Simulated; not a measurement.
# La on Au(111): change of the work function, part 2 of 4

Aim: the work function of Au(111) at several coverages of La (fcc site), and the dipole that each adsorbate carries.

Plane-wave DFT, PBE, built-in PAW.

So far, work function, upper face (eV): step 2 (the clean slab) 5.16.

### 3. Adsorbate added, k-mesh 4×4×1, coverage 0.111 ML

System of this step: La/Au(111). The cell holds 37 atoms: 36 Au and 1 La. Its edges and angles: a = 8.655 Å, b = 8.655 Å, c = 28.408 Å, α = 90.0°, β = 90.0°, γ = 60.0°. Vacuum lies along c.

The clean slab as it ended is repeated in the plane and the adsorbate is set on one face; the cell's size fixes the coverage, and the k-mesh shrinks with it to keep the sampling density about even. Adsorbate and upper layers relax, since the dipole depends on the height.

Contents of input.yaml:

```yaml
crystal:
  lattice:
    - [8.6549870016, 0.0, 0.0]
    - [4.3274935008, 7.4954386128, 0.0]
    - [0.0, 0.0, 28.4076925276]
  atoms:
    - { symbol: Au, position: [0.0, 0.0, 0.3168155946] }
    - { symbol: Au, position: [0.1111111111, 0.1111111111, 0.3997364125] }
    - { symbol: Au, position: [0.2222222222, 0.2222222222, 0.4855232325] }
    - { symbol: Au, position: [0.0, 0.0, 0.5735097792] }
    - { symbol: Au, position: [0.0, 0.3333333333, 0.3168155946] }
    - { symbol: Au, position: [0.1111111111, 0.4444444444, 0.3997364125] }
    - { symbol: Au, position: [0.2222222222, 0.5555555556, 0.4855232325] }
    - { symbol: Au, position: [0.0, 0.3333333333, 0.5735097792] }
    - { symbol: Au, position: [0.0, 0.6666666667, 0.3168155946] }
    - { symbol: Au, position: [0.1111111111, 0.7777777778, 0.3997364125] }
    - { symbol: Au, position: [0.2222222222, 0.8888888889, 0.4855232325] }
    - { symbol: Au, position: [0.0, 0.6666666667, 0.5735097792] }
    - { symbol: Au, position: [0.3333333333, 0.0, 0.3168155946] }
    - { symbol: Au, position: [0.4444444444, 0.1111111111, 0.3997364125] }
    - { symbol: Au, position: [0.5555555556, 0.2222222222, 0.4855232325] }
    - { symbol: Au, position: [0.3333333333, 0.0, 0.5735097792] }
    - { symbol: Au, position: [0.3333333333, 0.3333333333, 0.3168155946] }
    - { symbol: Au, position: [0.4444444444, 0.4444444444, 0.3997364125] }
    - { symbol: Au, position: [0.5555555556, 0.5555555556, 0.4855232325] }
    - { symbol: Au, position: [0.3333333333, 0.3333333333, 0.5735097792] }
    - { symbol: Au, position: [0.3333333333, 0.6666666667, 0.3168155946] }
    - { symbol: Au, position: [0.4444444444, 0.7777777778, 0.3997364125] }
    - { symbol: Au, position: [0.5555555556, 0.8888888889, 0.4855232325] }
    - { symbol: Au, position: [0.3333333333, 0.6666666667, 0.5735097792] }
    - { symbol: Au, position: [0.6666666667, 0.0, 0.3168155946] }
    - { symbol: Au, position: [0.7777777778, 0.1111111111, 0.3997364125] }
    - { symbol: Au, position: [0.8888888889, 0.2222222222, 0.4855232325] }
    - { symbol: Au, position: [0.6666666667, 0.0, 0.5735097792] }
    - { symbol: Au, position: [0.6666666667, 0.3333333333, 0.3168155946] }
    - { symbol: Au, position: [0.7777777778, 0.4444444444, 0.3997364125] }
    - { symbol: Au, position: [0.8888888889, 0.5555555556, 0.4855232325] }
    - { symbol: Au, position: [0.6666666667, 0.3333333333, 0.5735097792] }
    - { symbol: Au, position: [0.6666666667, 0.6666666667, 0.3168155946] }
    - { symbol: Au, position: [0.7777777778, 0.7777777778, 0.3997364125] }
    - { symbol: Au, position: [0.8888888889, 0.8888888889, 0.4855232325] }
    - { symbol: Au, position: [0.6666666667, 0.6666666667, 0.5735097792] }
    - { symbol: La, position: [0.1111111111, 0.1111111111, 0.6831844054] }
kpoints:
  mp_grid: { grid: [4, 4, 1] }
hamiltonian:
  xc: pbe
scf:
  occupations: { method: fermi_dirac, width: 0.1 }
  convergence: { dr2_threshold: 1.0e-08 }
efield:
  axis: 3
  dipole_correction: true
  ramp_position: 0.97
  ramp_width: 0.06
relax:
  f_tol: 0.02
  max_steps: 60
  constraints:
    - { sites: [0, 1, 4, 5, 8, 9, 12, 13, 16, 17, 20, 21, 24, 25, 28, 29, 32, 33] }
output:
  write_potential: true
  write_density: true
  volumetric_format: npy
```

Run with:

```
> dft run input.yaml --threads 4 --pin off --max-ram 16384MiB --backend cpu --events-out ev --progress --plain --runs-dir out
```

Numbers of over 12 decimals in the logs are rounded to 6 here.

Log:

```text
[...]
Crystal: 37 atoms, lattice volume = 1842.890 Å³
Basis set: ecut = 420 eV, 36053 PW (Γ), exchange–correlation on 120×120×384 points (8 copies of the dense FFT grid, shifted against one another)
Bands: 417, of which v1, the nominal top of the filled ones, is band 348 counted from 1 (347 counted from 0)
Symmetry: 6 space group operations
[...]
k-points: 4 of 16 (time reversal used)
[...]
SCF iter   1: F=—  HF=-479619.918051 eV  |F-HF|=—  |Δ(HF+E_count)|=         —  Δρ=3.83e-2  dr2=1.14e2  ethr=1.77e-3  p=0.918 e·Å  D=9.01e-2 V/Å  ΔV_dip=-2.56 eV  dr2_dipole=2.52e1  V_vac-E_F(+/−)=2.30/4.86 eV  ⟨swp⟩=6.5  Hψ=6360  notcnv=0  defer=98
[...]
SCF iter  14: F=-479619.091054 eV  HF=-479619.091054 eV  |F-HF|=1.16e-10  |Δ(HF+E_count)|=   4.66e-9  Δρ=4.08e-7  dr2=6.74e-9  ethr=1.44e-12  p=0.934 e·Å  D=9.17e-2 V/Å  ΔV_dip=-2.61 eV  dr2_dipole=3.51e-10  V_vac-E_F(+/−)=2.54/5.15 eV  ⟨swp⟩=8.8  Hψ=10190  notcnv=0
SCF 1 converged in 14 iterations: F = -479619.091054 eV  dr2 = 6.74e-9
[...]
relax step   1: F+E_penalty+E_count = -479619.09105370 eV  Δ(F+E_penalty+E_count) = +0.000e0 eV  max|allowed force component| = 2.590e0 eV/Å  Δτ_max = 0.0000 Å  (14 SCF iters, accepted)
[...]
SCF iter  12: F=-479619.705955 eV  HF=-479619.705955 eV  |F-HF|=6.52e-9  |Δ(HF+E_count)|=   3.32e-9  Δρ=3.63e-7  dr2=5.37e-9  ethr=1.44e-12  p=0.982 e·Å  D=9.64e-2 V/Å  ΔV_dip=-2.74 eV  dr2_dipole=9.10e-11  V_vac-E_F(+/−)=2.42/5.15 eV  ⟨swp⟩=8.5  Hψ=9921  notcnv=0
SCF 2 converged in 12 iterations: F = -479619.705955 eV  dr2 = 5.37e-9
[...]
relax step   2: F+E_penalty+E_count = -479619.70595500 eV  Δ(F+E_penalty+E_count) = -6.149e-1 eV  max|allowed force component| = 2.680e0 eV/Å  Δτ_max = 0.1949 Å  (12 SCF iters, accepted)
SCF iter   1: F=—  HF=-479620.292892 eV  |F-HF|=—  |Δ(HF+E_count)|=         —  Δρ=1.98e-3  dr2=1.43e-1  ethr=1.91e-4  p=0.982 e·Å  D=9.64e-2 V/Å  ΔV_dip=-2.74 eV  dr2_dipole=4.24e-2  V_vac-E_F(+/−)=2.42/5.16 eV  ⟨swp⟩=6.0  Hψ=4357  notcnv=0  defer=103
[...]
SCF iter  11: F=-479620.281535 eV  HF=-479620.281535 eV  |F-HF|=1.16e-10  |Δ(HF+E_count)|=   6.98e-9  Δρ=2.57e-7  dr2=2.78e-9  ethr=1.44e-12  p=1.023 e·Å  D=1.00e-1 V/Å  ΔV_dip=-2.85 eV  dr2_dipole=1.97e-15  V_vac-E_F(+/−)=2.30/5.16 eV  ⟨swp⟩=9.0  Hψ=10182  notcnv=0
SCF 3 converged in 11 iterations: F = -479620.281535 eV  dr2 = 2.78e-9
relax step   3: F+E_penalty+E_count = -479620.28153510 eV  Δ(F+E_penalty+E_count) = -5.756e-1 eV  max|allowed force component| = 2.419e0 eV/Å  Δτ_max = 0.1949 Å  (11 SCF iters, accepted)
[...]
relax step   4: F+E_penalty+E_count = -479620.74603264 eV  Δ(F+E_penalty+E_count) = -4.645e-1 eV  max|allowed force component| = 1.488e0 eV/Å  Δτ_max = 0.1999 Å  (10 SCF iters, accepted)
[...]
relax step   5: F+E_penalty+E_count = -479620.95685099 eV  Δ(F+E_penalty+E_count) = -2.108e-1 eV  max|allowed force component| = 2.028e-1 eV/Å  Δτ_max = 0.1949 Å  (10 SCF iters, accepted)
[...]
relax step   6: F+E_penalty+E_count = -479621.00863947 eV  Δ(F+E_penalty+E_count) = -5.179e-2 eV  max|allowed force component| = 2.914e-1 eV/Å  Δτ_max = 0.2000 Å  (10 SCF iters, accepted)
[...]
relax step   7: F+E_penalty+E_count = -479621.04445145 eV  Δ(F+E_penalty+E_count) = -3.581e-2 eV  max|allowed force component| = 1.917e-1 eV/Å  Δτ_max = 0.0919 Å  (9 SCF iters, accepted)
[...]
relax step   8: F+E_penalty+E_count = -479621.05132892 eV  Δ(F+E_penalty+E_count) = -6.877e-3 eV  max|allowed force component| = 2.466e-2 eV/Å  Δτ_max = 0.0366 Å  (9 SCF iters, accepted)
SCF iter   1: F=—  HF=-479621.050620 eV  |F-HF|=—  |Δ(HF+E_count)|=         —  Δρ=8.19e-5  dr2=1.31e-4  ethr=2.32e-7  p=0.986 e·Å  D=9.68e-2 V/Å  ΔV_dip=-2.75 eV  dr2_dipole=7.42e-6  V_vac-E_F(+/−)=2.40/5.15 eV  ⟨swp⟩=5.0  Hψ=4920  notcnv=0  defer=124
[...]
SCF iter   6: F=-479621.051495 eV  HF=-479621.051495 eV  |F-HF|=1.22e-9  |Δ(HF+E_count)|=   4.66e-8  Δρ=3.78e-7  dr2=6.56e-9  ethr=1.44e-12  p=0.986 e·Å  D=9.69e-2 V/Å  ΔV_dip=-2.75 eV  dr2_dipole=6.76e-10  V_vac-E_F(+/−)=2.40/5.16 eV  ⟨swp⟩=9.8  Hψ=11312  notcnv=0
SCF 9 converged in 6 iterations: F = -479621.051495 eV  dr2 = 6.56e-9
relax step   9: F+E_penalty+E_count = -479621.05149456 eV  Δ(F+E_penalty+E_count) = -1.656e-4 eV  max|allowed force component| = 1.093e-3 eV/Å  Δτ_max = 0.0032 Å  (6 SCF iters, accepted)
NSCF: frozen V_eff on 4 k-points
[...]
SCF converged after 6 iterations
Free energy (F): -479621.051495 eV
[...]
Internal energy: -479620.422726 eV  (E = F + TS)
E sigma→0 (E₀):  -479620.737110 eV
Entropy (-TS):   -0.628768 eV (-16.994 meV/atom)
Fermi energy:    4.660877 eV
Dipole field:    D = 0.096841 V/Å  (p = 0.986271 e·Å, saw-weighted, corrected)
Work function:   Φ+ = 2.4038 eV   Φ− = 5.1549 eV
[...]
--- Forces (eV/Å), atoms counted from 1 ---
  atom   1  Au     0.01987035     0.01147215    -0.52968313
  atom   2  Au    -0.00000000     0.00000000     0.44823480
  atom   3  Au    -0.00034626    -0.00019991    -0.00032669
  atom   4  Au    -0.00030020    -0.00017332    -0.00037679
  atom   5  Au     0.00000000    -0.02294430    -0.52968313
  atom   6  Au     0.06309314    -0.00555853     0.52343557
  atom   7  Au    -0.00040975     0.00023657     0.00024814
  atom   8  Au    -0.00000000     0.00034665    -0.00037679
  atom   9  Au    -0.02449534     0.01414239    -0.49419006
  atom  10  Au     0.03636040    -0.05186099     0.52343557
  atom  11  Au    -0.00000000     0.00039983    -0.00032669
  atom  12  Au     0.00087109    -0.00050292    -0.00040727
  atom  13  Au    -0.01987035     0.01147215    -0.52968313
  atom  14  Au     0.02673274     0.05741953     0.52343557
  atom  15  Au    -0.00000000    -0.00047313     0.00024814
  atom  16  Au     0.00030020    -0.00017332    -0.00037679
  atom  17  Au    -0.00745518    -0.00430425    -0.49441145
  atom  18  Au    -0.00000000     0.00000000     0.63713493
  atom  19  Au     0.00040975     0.00023657     0.00024814
  atom  20  Au    -0.00094644    -0.00054642     0.00050204
  atom  21  Au     0.00000000     0.00860850    -0.49441145
  atom  22  Au    -0.03636040    -0.05186099     0.52343557
  atom  23  Au     0.00041178    -0.00023774    -0.00017178
  atom  24  Au    -0.00000000     0.00109285     0.00050204
  atom  25  Au     0.00000000    -0.02828479    -0.49419006
  atom  26  Au    -0.02673274     0.05741953     0.52343557
  atom  27  Au     0.00034626    -0.00019991    -0.00032669
  atom  28  Au    -0.00000000     0.00100585    -0.00040727
  atom  29  Au     0.00745518    -0.00430425    -0.49441145
  atom  30  Au    -0.06309314    -0.00555853     0.52343557
  atom  31  Au    -0.00000000     0.00047548    -0.00017178
  atom  32  Au     0.00094644    -0.00054642     0.00050204
  atom  33  Au     0.02449534     0.01414239    -0.49419006
  atom  34  Au    -0.00000000    -0.00000000     0.32958932
  atom  35  Au    -0.00041178    -0.00023774    -0.00017178
  atom  36  Au    -0.00087109    -0.00050292    -0.00040727
  atom  37  La    -0.00000000     0.00000000     0.00090716
  max |Σ_I F_I| component: 2.87e-5 eV/Å
--- Band table (eV) ---
  k-point 0: bands = [... 344 lower, 3.4930, 3.4930, 3.7212, 3.7212, 3.7241, 3.7670, 4.3764, 5.2992, ... 65 higher]
  k-point 1: bands = [... 344 lower, 3.5025, 3.5539, 3.7416, 4.4605, 4.4658, 4.7874, 4.8644, 4.9883, ... 65 higher]
  k-point 2: bands = [... 344 lower, 4.6393, 4.6665, 4.6843, 4.9333, 4.9654, 5.0213, 5.0654, 5.2106, ... 65 higher]
  k-point 3: bands = [... 344 lower, 4.5651, 4.6263, 4.6524, 4.6772, 4.6793, 5.0030, 5.0421, 5.1618, ... 65 higher]
--- Relaxed structure (9 steps of the walk, 9 accepted, 0 SCFs on fresh bases) ---
  F+E_penalty+E_count = -479621.05149456 eV   max|allowed force component| = 1.093e-3 eV/Å
  atoms:
    - { symbol: Au, position: [1.1111113280699717e-11, 1.1111113280699722e-11, 0.316816] }
    - { symbol: Au, position: [0.111111, 0.111111, 0.3997364125] }
    - { symbol: Au, position: [0.222748, 0.222748, 0.485754] }
    - { symbol: Au, position: [-0.00753647, -0.00753647, 0.572233] }
    - { symbol: Au, position: [1.1111056519297335e-11, 0.333333, 0.316816] }
    - { symbol: Au, position: [0.111111, 0.444444, 0.3997364125] }
    - { symbol: Au, position: [0.223384, 0.554975, 0.487878] }
    - { symbol: Au, position: [-0.00753647, 0.348406, 0.572233] }
    - { symbol: Au, position: [-2.2222279572048365e-11, 0.666667, 0.316816] }
    - { symbol: Au, position: [0.111111, 0.777778, 0.3997364125] }
    - { symbol: Au, position: [0.222748, 0.887837, 0.485754] }
    - { symbol: Au, position: [0.000999461, 0.666167, 0.578549] }
    - { symbol: Au, position: [0.333333, 1.1111113280699722e-11, 0.316816] }
    - { symbol: Au, position: [0.444444, 0.111111, 0.3997364125] }
    - { symbol: Au, position: [0.554975, 0.223384, 0.487878] }
    - { symbol: Au, position: [0.348406, -0.00753647, 0.572233] }
    - { symbol: Au, position: [0.333333, 0.333333, 0.316816] }
    - { symbol: Au, position: [0.444444, 0.444444, 0.3997364125] }
    - { symbol: Au, position: [0.554975, 0.554975, 0.487878] }
    - { symbol: Au, position: [0.333238, 0.333238, 0.580721] }
    - { symbol: Au, position: [0.333333, 0.666667, 0.316816] }
    - { symbol: Au, position: [0.444444, 0.777778, 0.3997364125] }
    - { symbol: Au, position: [0.557918, 0.887708, 0.485038] }
    - { symbol: Au, position: [0.333238, 0.666857, 0.580721] }
    - { symbol: Au, position: [0.666667, -2.2222204306928902e-11, 0.316816] }
    - { symbol: Au, position: [0.777778, 0.111111, 0.3997364125] }
    - { symbol: Au, position: [0.887837, 0.222748, 0.485754] }
    - { symbol: Au, position: [0.666167, 0.000999461, 0.578549] }
    - { symbol: Au, position: [0.666667, 0.333333, 0.316816] }
    - { symbol: Au, position: [0.777778, 0.444444, 0.3997364125] }
    - { symbol: Au, position: [0.887708, 0.557918, 0.485038] }
    - { symbol: Au, position: [0.666857, 0.333238, 0.580721] }
    - { symbol: Au, position: [0.666667, 0.666667, 0.316816] }
    - { symbol: Au, position: [0.777778, 0.777778, 0.3997364125] }
    - { symbol: Au, position: [0.887708, 0.887708, 0.485038] }
    - { symbol: Au, position: [0.666167, 0.666167, 0.578549] }
    - { symbol: La, position: [0.111111, 0.111111, 0.648636] }
```

Elapsed: 30 min, on 4 threads of Arm Neoverse V1, shared host; peak memory 10 GiB.

Step by step:

```
step  energy less that of the first step (eV)  largest force component (eV/Å)
   1                                   0.0000                          2.5895
   2                                  -0.6149                          2.6797
   3                                  -1.1905                          2.4188
   4                                  -1.6550                          1.4879
   5                                  -1.8658                          0.2028
   6                                  -1.9176                          0.2914
   7                                  -1.9534                          0.1917
   8                                  -1.9603                          0.0247
   9                                  -1.9604                          0.0011
```

Forces are held to the 6 operations that the run works with; a distortion that breaks them can't arise in this run.

The atoms that moved most (Å):

```
atom      dx      dy      dz  length
La37   0.000   0.000  -0.981   0.981
Au24   0.000   0.001   0.205   0.205
Au20  -0.001  -0.001   0.205   0.205
Au32   0.001  -0.001   0.205   0.205
Au28   0.000   0.007   0.143   0.143
Au36  -0.006  -0.004   0.143   0.143
Au12   0.006  -0.004   0.143   0.143
 Au8   0.000   0.113  -0.036   0.119
```

Final coordinates:

```xyz
37
Lattice="8.6550 0.0000 0.0000 4.3275 7.4954 0.0000 0.0000 0.0000 28.4077" Properties=species:S:1:pos:R:3
Au    0.0000    0.0000    9.0000
Au    1.4425    0.8328   11.3556
Au    2.8918    1.6696   13.7992
Au   -0.0978   -0.0565   16.2558
Au    1.4425    2.4985    9.0000
Au    2.8850    3.3313   11.3556
Au    4.3350    4.1598   13.8595
Au    1.4425    2.6115   16.2558
Au    2.8850    4.9970    9.0000
Au    4.3275    5.8298   11.3556
Au    5.7700    6.6547   13.7992
Au    2.8915    4.9932   16.4352
Au    2.8850    0.0000    9.0000
Au    4.3275    0.8328   11.3556
Au    5.7700    1.6744   13.8595
Au    2.9828   -0.0565   16.2558
Au    4.3275    2.4985    9.0000
Au    5.7700    3.3313   11.3556
Au    7.2050    4.1598   13.8595
Au    4.3263    2.4978   16.4969
Au    5.7700    4.9970    9.0000
Au    7.2125    5.8298   11.3556
Au    8.6703    6.6538   13.7788
Au    5.7700    4.9984   16.4969
Au    5.7700    0.0000    9.0000
Au    7.2125    0.8328   11.3556
Au    8.6482    1.6696   13.7992
Au    5.7700    0.0075   16.4352
Au    7.2125    2.4985    9.0000
Au    8.6550    3.3313   11.3556
Au   10.0975    4.1818   13.7788
Au    7.2137    2.4978   16.4969
Au    8.6550    4.9970    9.0000
Au   10.0975    5.8298   11.3556
Au   11.5246    6.6538   13.7788
Au    8.6485    4.9932   16.4352
La    1.4425    0.8328   18.4262
```

This step gave:

* energy at zero smearing: -479620.7371 eV
* work function, upper face: 2.404 eV
* work function, lower face: 5.155 eV
* dipole along the normal: 0.9863 e·Å
* step between the vacuum levels: -2.751 eV

Running mean over 2.356 Å of the planar mean; the ramp of the sawtooth is left out. Electron's electrostatic potential energy less the Fermi level against z:

z (Å), electron's electrostatic potential energy less the Fermi level (eV) and a bar from the least value:
```
      3.5       5.15 ##############################
      4.0       5.15 ##############################
      4.5       5.15 ##############################
      5.0       5.15 ##############################
      5.5       5.14 ##############################
      6.0       5.09 ##############################
      6.5       4.91 #############################
      7.0       4.08 ############################
      7.5       1.13 #####################
      8.0      -3.40 ###########
      8.5      -7.00 ####
      9.0      -8.23 #
      9.5      -8.50 
     10.0      -8.60 
     10.5      -8.66 
     11.0      -8.69 
     11.5      -8.60 
     12.0      -8.13 #
     12.5      -7.76 ##
     13.0      -7.89 ##
     13.5      -8.35 #
     14.0      -8.33 #
     14.5      -7.44 ###
     15.0      -6.61 ####
     15.5      -6.89 ####
     16.0      -7.99 ##
     16.5      -8.36 #
     17.0      -7.42 ###
     17.5      -4.35 #########
     18.0      -0.92 #################
     18.5       0.89 #####################
     19.0       1.23 #####################
     19.5       1.53 ######################
     20.0       1.92 #######################
     20.5       2.23 ########################
     21.0       2.34 ########################
     21.5       2.38 ########################
     22.0       2.39 ########################
     22.5       2.40 ########################
     23.0       2.40 ########################
     23.5       2.40 ########################
     24.0       2.40 ########################
     24.5       2.40 ########################
     25.0       2.40 ########################
```

The relaxation took 9 steps and lowered the energy by 2.0 eV; the largest force on the free atoms ends at 0.0011 eV/Å.

The covered face has 2.40 eV, -2.76 eV against the clean one; the bare back face has moved by +0.07 eV, a measure of how thin the slab is.

(Part 2 of 4 ends here.)

[Logs are printed without paths, hosts, clocks, repeated set-up lines and the standing remarks that a program may print on its own settings, such as how far it seeks lower states.]

[Hosts, paths, dates, database ids (printed as entryN), source tags and the programs' standing remarks are cut or masked in the printed files.]

[Maps of the electrostatic potential energy from the program leave out the sawtooth potential of an applied field or a dipole correction, so their vacuum need not be flat; planar profiles and work functions include it.]
